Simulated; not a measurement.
# Superlattices: InGaAs2 by DFT and G0W0, part 2 of 2

How does the period move the gap in InGaAs2, and do the levels of theory agree on it?

LDA, HSE06 and G0W0, plane waves, PAW. Known limits of the many-body steps: not at the basis limit; no spin-orbit coupling; coarse k mesh.

So far. Step 9 (InGaAs2, (InAs)3(GaAs)3 along [001]: G0W0): The gap on the mesh goes from 0.94 eV to 1.20 eV, a correction of +0.26 eV. Between the two edge states, bare exchange in place of the xc potential would open the gap by 4.73 eV, and correlation takes back 4.47 eV. Step 10 (InGaAs2, (InAs)3(GaAs)3 along [001]: HSE06): The gap stands +0.94 eV against LDA.

The structure was built from a prototype and need not be the compound's stable phase.

In doubt: masses and optical values from hybrid runs of this build are listed as unsure, which bears on the screening that GW takes from such a start.

### 11. InGaAs2, (InAs)4(GaAs)4 along [001]: LDA

This step: DFT, LDA, plane waves, PAW.

The input, input.yaml:

```yaml
crystal:
  lattice:
    - [4.110161801, 0.0, 0.0]
    - [0.0, 4.1103965836, 0.0]
    - [0.0, 0.0, 23.318089162]
  atoms:
    - { symbol: In, position: [0.0, 0.0, 0.0318732939] }
    - { symbol: As, position: [0.5, 0.0, 0.0988906758] }
    - { symbol: In, position: [0.5, 0.5, 0.1659535178] }
    - { symbol: As, position: [0.0, 0.5, 0.2330423071] }
    - { symbol: In, position: [0.0, 0.0, 0.3001262271] }
    - { symbol: As, position: [0.5, 0.0, 0.3671958241] }
    - { symbol: In, position: [0.5, 0.5, 0.4342087463] }
    - { symbol: As, position: [0.0, 0.5, 0.5017547273] }
    - { symbol: Ga, position: [0.0, 0.0, 0.559209383] }
    - { symbol: As, position: [0.5, 0.0, 0.6172182405] }
    - { symbol: Ga, position: [0.5, 0.5, 0.675126509] }
    - { symbol: As, position: [0.0, 0.5, 0.7330440534] }
    - { symbol: Ga, position: [0.0, 0.0, 0.7909592464] }
    - { symbol: As, position: [0.5, 0.0, 0.8488721979] }
    - { symbol: Ga, position: [0.5, 0.5, 0.906877514] }
    - { symbol: As, position: [0.0, 0.5, 0.964330978] }
kpoints:
  mp_grid: { grid: [6, 6, 2] }
  band_path:
    path:
      - [[0.0, 0.0, 0.0], [0.5, 0.0, 0.0], [0.5, 0.5, 0.0], [0.0, 0.5, 0.0], [0.0, 0.0, 0.0], [0.0, 0.0, 0.5], [0.5, 0.0, 0.5], [0.5, 0.5, 0.5], [0.0, 0.5, 0.5], [0.0, 0.0, 0.5]]
      - [[0.5, 0.0, 0.0], [0.5, 0.0, 0.5]]
      - [[0.0, 0.5, 0.0], [0.0, 0.5, 0.5]]
      - [[0.5, 0.5, 0.0], [0.5, 0.5, 0.5]]
    npoints: 10
hamiltonian:
  xc: lda
scf:
  occupations: { method: fermi_dirac, width: 0.02 }
  n_extra_bands: 9
output:
  eigenvalues: true
  forces: true
  stress: true
  write_density: true
  write_potential: true
  elf: true
  volumetric_format: npy
```

Started as:

```bash
$ dft run input.yaml --threads 3 --pin off --max-ram 92160MiB --backend cuda --events-out ev --progress --plain --runs-dir out --devices 1 --max-vram 13GiB  # rebuilt from the run's record
```

Run time: 25 s. Hardware: 1 × NVIDIA H100 80GB HBM3 (shared by 6 runs) with 3 threads of AMD EPYC 7R13 (Zen 3), shared host; peak memory 1.6 GiB.

This step gave:

```
pressure             : -0.02043 GPa
gap                  : -0.001107 eV
valence top at       : Γ
conduction bottom at : k = (0.000, 0.000, 0.050)
least direct gap     : 4.26e-4 eV
```

At this level the bands touch or overlap.

The electronic bands at the labelled points (eV, zero at the top of the highest nominally filled band):

```
    point  band 109  band 110  band 111  band 112  band 113  band 114  band 115  band 116
        Γ     -0.60     -0.13     -0.13      0.00      0.00      0.98      0.98      1.39
  halfway     -0.71     -0.68     -0.60     -0.21      1.08      1.12      1.54      1.70
        X     -0.89     -0.84     -0.83     -0.82      0.68      0.69      1.71      1.72
  halfway     -2.00     -1.96     -1.91     -1.88      1.99      2.00      2.05      2.06
        S     -2.62     -2.62     -2.61     -2.61      1.29      1.29      1.70      1.70
  halfway     -2.00     -1.96     -1.91     -1.88      1.99      2.00      2.05      2.06
        Y     -0.89     -0.84     -0.83     -0.82      0.68      0.69      1.71      1.72
  halfway     -0.71     -0.68     -0.60     -0.21      1.08      1.12      1.54      1.70
        Γ     -0.60     -0.13     -0.13      0.00      0.00      0.98      0.98      1.39
  halfway     -0.44     -0.44     -0.04     -0.04      0.38      0.97      0.99      1.32
        Z     -0.33     -0.33     -0.09     -0.09      0.80      0.89      1.01      1.03
  halfway     -0.99     -0.89     -0.51     -0.23      1.30      1.42      1.44      1.52
        U     -0.89     -0.84     -0.83     -0.82      0.97      0.98      1.19      1.22
  halfway     -1.93     -1.93     -1.90     -1.87      2.07      2.10      2.16      2.16
        R     -2.72     -2.71     -2.68     -2.68      1.52      1.52      1.63      1.64
  halfway     -1.93     -1.93     -1.90     -1.87      2.07      2.10      2.16      2.16
        T     -0.89     -0.84     -0.83     -0.82      0.97      0.98      1.19      1.22
  halfway     -0.99     -0.89     -0.51     -0.23      1.30      1.42      1.44      1.52
        Z     -0.33     -0.33     -0.09     -0.09      0.80      0.89      1.01      1.03
jump to X     -0.89     -0.84     -0.83     -0.82      0.68      0.69      1.71      1.72
  halfway     -0.89     -0.84     -0.83     -0.82      0.79      0.80      1.43      1.45
        U     -0.89     -0.84     -0.83     -0.82      0.97      0.98      1.19      1.22
jump to Y     -0.89     -0.84     -0.83     -0.82      0.68      0.69      1.71      1.72
  halfway     -0.89     -0.84     -0.83     -0.82      0.79      0.80      1.43      1.45
        T     -0.89     -0.84     -0.83     -0.82      0.97      0.98      1.19      1.22
jump to S     -2.62     -2.62     -2.61     -2.61      1.29      1.29      1.70      1.70
```

The cell holds 16 atoms: 4 In, 8 As and 4 Ga. Its edges and angles: a = 4.110 Å, b = 4.110 Å, c = 23.318 Å, α = 90.0°, β = 90.0°, γ = 90.0°. It derives from InAs. Regions: InAs, 8 atoms (4 In and 4 As); GaAs, 8 atoms (4 Ga and 4 As). The structure's axis is c.

The structure was relaxed with LDA.

### 12. InGaAs2, (InAs)4(GaAs)4 along [001]: G0W0

This step: G0W0 on HSE06, plane waves, PAW.

Changes to input.yaml since step 11:

```diff
@@ -23,22 +23,12 @@
 kpoints:
-  mp_grid: { grid: [6, 6, 2] }
-  band_path:
-    path:
-      - [[0.0, 0.0, 0.0], [0.5, 0.0, 0.0], [0.5, 0.5, 0.0], [0.0, 0.5, 0.0], [0.0, 0.0, 0.0], [0.0, 0.0, 0.5], [0.5, 0.0, 0.5], [0.5, 0.5, 0.5], [0.0, 0.5, 0.5], [0.0, 0.0, 0.5]]
-      - [[0.5, 0.0, 0.0], [0.5, 0.0, 0.5]]
-      - [[0.0, 0.5, 0.0], [0.0, 0.5, 0.5]]
-      - [[0.5, 0.5, 0.0], [0.5, 0.5, 0.5]]
-    npoints: 10
+  mp_grid: { grid: [4, 4, 2] }
 hamiltonian:
-  xc: lda
+  xc: hse06
 scf:
-  occupations: { method: fermi_dirac, width: 0.02 }
-  n_extra_bands: 9
-output:
-  eigenvalues: true
-  forces: true
-  stress: true
-  write_density: true
-  write_potential: true
-  elf: true
-  volumetric_format: npy
+  occupations: { method: fixed }
+gw:
+  n_empty_bands: 688
+  ecut_chi: 84
+  qp_bands: [v4, c4]
+  qp_kpoints: band_edges
+  screening: { model: contour_deformation }
```

It took 18 min on 1 × NVIDIA H100 80GB HBM3 (shared by 6 runs) with 3 threads; peak memory 7.1 GiB.

This step gave:

- bands summed: 800
- RPA ε∞ on this mesh (eigenvalues): 12.53, 15.80, 15.81
- plane waves in the screening matrix: 663
- G0W0 gap on the mesh: 1.194 eV
- k of the valence top: 0, 0, 0
- k of the conduction bottom: 0, 0, 0
- starting gap on the mesh: 0.9305 eV
- least direct G0W0 gap on the computed points: 1.194 eV

The gap on the mesh goes from 0.93 eV to 1.19 eV, a correction of +0.26 eV. Between the two edge states, bare exchange in place of the xc potential would open the gap by 4.56 eV, and correlation takes back 4.29 eV.

### 13. InGaAs2, (InAs)4(GaAs)4 along [001]: HSE06

This step: DFT, HSE06, plane waves, PAW.

Changes to input.yaml since step 12:

```diff
@@ -27,8 +27,9 @@
 scf:
-  occupations: { method: fixed }
-gw:
-  n_empty_bands: 688
-  ecut_chi: 84
-  qp_bands: [v4, c4]
-  qp_kpoints: band_edges
-  screening: { model: contour_deformation }
+  occupations: { method: fermi_dirac, width: 0.03 }
+  n_extra_bands: 9
+output:
+  eigenvalues: true
+  write_density: true
+  write_potential: true
+  elf: true
+  volumetric_format: npy
```

The job ended after 75 s (1 × NVIDIA H100 80GB HBM3 (shared by 6 runs) with 3 threads; peak memory 2.9 GiB).

This step gave:

- gap: 0.9305 eV
- valence top at: k = Γ
- conduction bottom at: k = Γ
- least direct gap: 0.9305 eV

The gap stands +0.93 eV against LDA.

### 14. InGaAs2, (InAs)6(GaAs)6 along [001]: LDA

This step: DFT, LDA, plane waves, PAW.

The input, input.yaml:

```yaml
crystal:
  lattice:
    - [4.108378696, 0.0, 0.0]
    - [0.0, 4.1085269019, 0.0]
    - [0.0, 0.0, 35.0050414409]
  atoms:
    - { symbol: In, position: [0.0, 0.0, 0.0205594646] }
    - { symbol: As, position: [0.5, 0.0, 0.0652433781] }
    - { symbol: In, position: [0.5, 0.5, 0.1099378382] }
    - { symbol: As, position: [0.0, 0.5, 0.1546726579] }
    - { symbol: In, position: [0.0, 0.0, 0.1993894152] }
    - { symbol: As, position: [0.5, 0.0, 0.2441234173] }
    - { symbol: In, position: [0.5, 0.5, 0.2888515885] }
    - { symbol: As, position: [0.0, 0.5, 0.3335792838] }
    - { symbol: In, position: [0.0, 0.0, 0.3783152647] }
    - { symbol: As, position: [0.5, 0.0, 0.4230213521] }
    - { symbol: In, position: [0.5, 0.5, 0.4677106613] }
    - { symbol: As, position: [0.0, 0.5, 0.5127243803] }
    - { symbol: Ga, position: [0.0, 0.0, 0.5510427007] }
    - { symbol: As, position: [0.5, 0.0, 0.5897118262] }
    - { symbol: Ga, position: [0.5, 0.5, 0.6283391371] }
    - { symbol: As, position: [0.0, 0.5, 0.6669521184] }
    - { symbol: Ga, position: [0.0, 0.0, 0.7055555459] }
    - { symbol: As, position: [0.5, 0.0, 0.7441531557] }
    - { symbol: Ga, position: [0.5, 0.5, 0.7827544752] }
    - { symbol: As, position: [0.0, 0.5, 0.8213549173] }
    - { symbol: Ga, position: [0.0, 0.0, 0.8599700388] }
    - { symbol: As, position: [0.5, 0.0, 0.8985891227] }
    - { symbol: Ga, position: [0.5, 0.5, 0.9372520913] }
    - { symbol: As, position: [0.0, 0.5, 0.9755558631] }
kpoints:
  mp_grid: { grid: [6, 6, 1] }
  band_path:
    path:
      - [[0.0, 0.0, 0.0], [0.5, 0.0, 0.0], [0.5, 0.5, 0.0], [0.0, 0.5, 0.0], [0.0, 0.0, 0.0], [0.0, 0.0, 0.5], [0.5, 0.0, 0.5], [0.5, 0.5, 0.5], [0.0, 0.5, 0.5], [0.0, 0.0, 0.5]]
      - [[0.5, 0.0, 0.0], [0.5, 0.0, 0.5]]
      - [[0.0, 0.5, 0.0], [0.0, 0.5, 0.5]]
      - [[0.5, 0.5, 0.0], [0.5, 0.5, 0.5]]
    npoints: 10
hamiltonian:
  xc: lda
scf:
  occupations: { method: fermi_dirac, width: 0.02 }
  n_extra_bands: 12
output:
  eigenvalues: true
  forces: true
  stress: true
  write_density: true
  write_potential: true
  elf: true
  volumetric_format: npy
```

Run time: 33 s. Hardware: 1 × NVIDIA H100 80GB HBM3 (shared by 6 runs) with 3 threads; peak memory 1.7 GiB; 63 s of CPU time.

This step gave:

```yaml
pressure: -0.002436 GPa
gap: -0.001217 eV
valence_top_at: Γ
conduction_bottom_at: k = (0.000, 0.000, 0.100)
least_direct_gap: 5.44e-4 eV
```

At this level the bands touch or overlap.

The cell holds 24 atoms: 6 In, 12 As and 6 Ga. Cell: a = 4.108 Å, b = 4.109 Å, c = 35.005 Å, α = 90.0°, β = 90.0°, γ = 90.0°. It derives from InAs. Regions: InAs, 12 atoms (6 In and 6 As); GaAs, 12 atoms (6 Ga and 6 As). The structure's axis is c.

The structure was relaxed with LDA.

### 15. InGaAs2, (InAs)6(GaAs)6 along [001]: HSE06

This step: DFT, HSE06, plane waves, PAW.

Changes to input.yaml since step 14:

```diff
@@ -31,14 +31,7 @@
 kpoints:
-  mp_grid: { grid: [6, 6, 1] }
-  band_path:
-    path:
-      - [[0.0, 0.0, 0.0], [0.5, 0.0, 0.0], [0.5, 0.5, 0.0], [0.0, 0.5, 0.0], [0.0, 0.0, 0.0], [0.0, 0.0, 0.5], [0.5, 0.0, 0.5], [0.5, 0.5, 0.5], [0.0, 0.5, 0.5], [0.0, 0.0, 0.5]]
-      - [[0.5, 0.0, 0.0], [0.5, 0.0, 0.5]]
-      - [[0.0, 0.5, 0.0], [0.0, 0.5, 0.5]]
-      - [[0.5, 0.5, 0.0], [0.5, 0.5, 0.5]]
-    npoints: 10
+  mp_grid: { grid: [4, 4, 1] }
 hamiltonian:
-  xc: lda
+  xc: hse06
 scf:
-  occupations: { method: fermi_dirac, width: 0.02 }
+  occupations: { method: fermi_dirac, width: 0.03 }
   n_extra_bands: 12
@@ -46,7 +39 @@
   eigenvalues: true
-  forces: true
-  stress: true
-  write_density: true
-  write_potential: true
-  elf: true
-  volumetric_format: npy
```

It took 94 s on 1 × NVIDIA H100 80GB HBM3 (shared by 6 runs) with 3 threads; peak memory 3.4 GiB.

This step gave:

- gap: 0.8966 eV
- valence top at: k = Γ
- conduction bottom at: k = Γ
- least direct gap: 0.8966 eV

The gap stands +0.90 eV against LDA.

### 16. The series together

Gaps in eV; G0W0 is the gap on the mesh, lowered by the amount that the mesh misses the start's edges, a rough step that assumes the same correction there; * marks bindings not settled in the k mesh.

```
                             member  atoms  space group   LDA  HSE06  spin-orbit change  G0W0  exciton binding  GW time
InGaAs2, (InAs)1(GaAs)1 along [001]      4        P-4m2  0.00   0.90                  -  1.14                -     94 s
InGaAs2, (InAs)2(GaAs)2 along [001]      8        P-4m2  0.00   0.94                  -  1.18                -  2.3 min
InGaAs2, (InAs)3(GaAs)3 along [001]     12        P-4m2  0.00   0.94                  -  1.20                -  5.2 min
InGaAs2, (InAs)4(GaAs)4 along [001]     16        P-4m2  0.00   0.93                  -  1.19                -   18 min
InGaAs2, (InAs)6(GaAs)6 along [001]     24         Pmm2  0.00   0.90                  -     -                -        -
```

### 17. What came out

```yaml
ingaas2_inas_1_gaas_1_along_001: LDA 0.00, HSE06 0.90, G0W0 1.14 eV
ingaas2_inas_2_gaas_2_along_001: LDA 0.00, HSE06 0.94, G0W0 1.18 eV
ingaas2_inas_3_gaas_3_along_001: LDA 0.00, HSE06 0.94, G0W0 1.20 eV
ingaas2_inas_4_gaas_4_along_001: LDA 0.00, HSE06 0.93, G0W0 1.19 eV
ingaas2_inas_6_gaas_6_along_001: LDA 0.00, HSE06 0.90 eV
```

In words: G0W0 lies +0.24 to +0.26 eV from HSE06 over the members, a nearly fixed distance. The G0W0 correction on the mesh lies between +0.24 and +0.26 eV for the least gap; direct gaps can shift otherwise. No sound G0W0 result stands for (InAs)6(GaAs)6 along [001]: the run was not made, did not end or was set aside. The structures are generated and relaxed with symmetry kept; the mixed members are model cells. Bands and cutoff are finite, so the gap is not at the basis limit. The miss can reach some tenths of an eV and take either sign; the mesh is an error of its own. For (InAs)1(GaAs)1 along [001]: the 4×4×4 mesh is coarse for this cell (its supercell is 16 Å along the shortest edge). The RPA ε∞ on it, from the HSE06 start, is 16.35, 21.10 and 21.11; such meshes misread the long-range screening, most where the gap is narrow. The many-body steps are scalar-relativistic: spin-orbit coupling is not in them. For (InAs)2(GaAs)2 along [001]: the 4×4×2 mesh is coarse for this cell (its supercell is 16 Å along the shortest edge). The RPA ε∞ on it, from the HSE06 start, is 16.78, 20.23 and 20.24; such meshes misread the long-range screening, most where the gap is narrow. For (InAs)3(GaAs)3 along [001]: the 4×4×2 mesh is coarse for this cell (its supercell is 16 Å along the shortest edge). The RPA ε∞ on it, from the HSE06 start, is 13.54, 16.96 and 16.97; such meshes misread the long-range screening, most where the gap is narrow. For (InAs)4(GaAs)4 along [001]: the 4×4×2 mesh is coarse for this cell (its supercell is 16 Å along the shortest edge). The RPA ε∞ on it, from the HSE06 start, is 12.53, 15.80 and 15.81; such meshes misread the long-range screening, most where the gap is narrow.

[Paths, hosts, dates, memory and timing lines, banners, echoed tables and standing remarks are left out of the program output.]

[Logs are printed without paths, hosts, clocks, repeated set-up lines and the standing remarks that a program may print on its own settings, such as how far it seeks lower states.]

[Runs of the session that timed out or met a known fault of the program may be left out.]

[Cells called generated may have been cut or substituted from an entry of the Crystallography Open Database or the Materials Project.]

[Hosts, paths, dates, database ids (printed as entryN), source tags and the programs' standing remarks are cut or masked in the printed files.]
